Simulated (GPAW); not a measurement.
## Ag chain with one bond drawn out by 0.6 Å: current against bias, fitted and tested on a withheld row

System: Ag chain with one bond drawn out by 0.6 Å, 12 Ag in the cell. Cell as run: a = 9.000, b = 9.000, c = 32.520 Å, angles 90.0, 90.0, 90.0°, 12 atoms.

Method: GPAW LCAO, PAW setups; Landauer transmission from Green's functions with principal layers (ASE), zero bias; GPAW LCAO, PAW setups; Landauer transmission from Green's functions with principal layers (ASE), zero bias (GPAW 26.7.0). Settings shared by all rows: DZP basis, PBE, grid spacing 0.2 Å, smearing width 0.1 eV, energies (-2, 2, 0.05) eV, broadening 0.0001 eV, 1×1×3 SCF mesh, 11 k-points along the leads, period 10.64 Å, temperature 300 K, stretch 0.6 Å. The geometry was built from estimated bond lengths and not relaxed, so the numbers describe this model structure. The currents use the zero-bias T(E) throughout, which holds only while the bias is small against the distance to the nearest feature.

Current through one cell, from the zero-bias transmission. not self-consistent under bias; the bias window is split evenly.

The table, with one value held back:

| bias (V) | current (μA) |
| --- | --- |
| 0.1 | 7.2 |
| 0.2 | 14.4 |
| 0.5 | ? |
| 1 | 70.9 |
| 1.5 | 104.7 |
| 2 | 134.4 |

**Question.** Choose a law, fit it, and give the withheld current (bias = 0.5 V).

**Law.** With a transmission fixed at zero bias and a window split evenly, the current is odd in the bias: the first term is the conductance and the next ones follow the change of the transmission across the window. In symbols, I = c1 V + c3 V³ + c5 V⁵, with current in μA.

**Fit.** Least squares on 5 rows gives c1 = 71.506, c3 = -0.36959 and c5 = -0.17654.

| bias (V) | computed | fit | computed − fit |
| --- | --- | --- | --- |
| 0.1 | 7.2 | 7.15 | 0.05 |
| 0.2 | 14.4 | 14.30 | 0.10 |
| 1 | 70.9 | 70.96 | -0.06 |
| 1.5 | 104.7 | 104.67 | 0.03 |
| 2 | 134.4 | 134.41 | -0.01 |

In this fit the linear term is a conductance of 0.923 G₀ (G₀ = 77.48 μS).

**Prediction.** At bias = 0.5 V the law predicts 35.70 μA. The computed value is 35.8 μA, 0.10 above the prediction (0.3 % of it). The row lies between fitted rows, so this is an interpolation. The miss is 1.7 times the rms residual of the fit, 0.06.

Run time: 56 s on 2 threads of Intel Xeon 6975P-C (Granite Rapids), shared host (GPAW, transmission, PBE, LCAO, Ag, 12 atoms, k-mesh 1×1×3, basis dzp, transverse mesh 1×1).

[Hosts, paths, dates, database ids (printed as entryN), source tags and the programs' standing remarks are cut or masked in the printed files.]
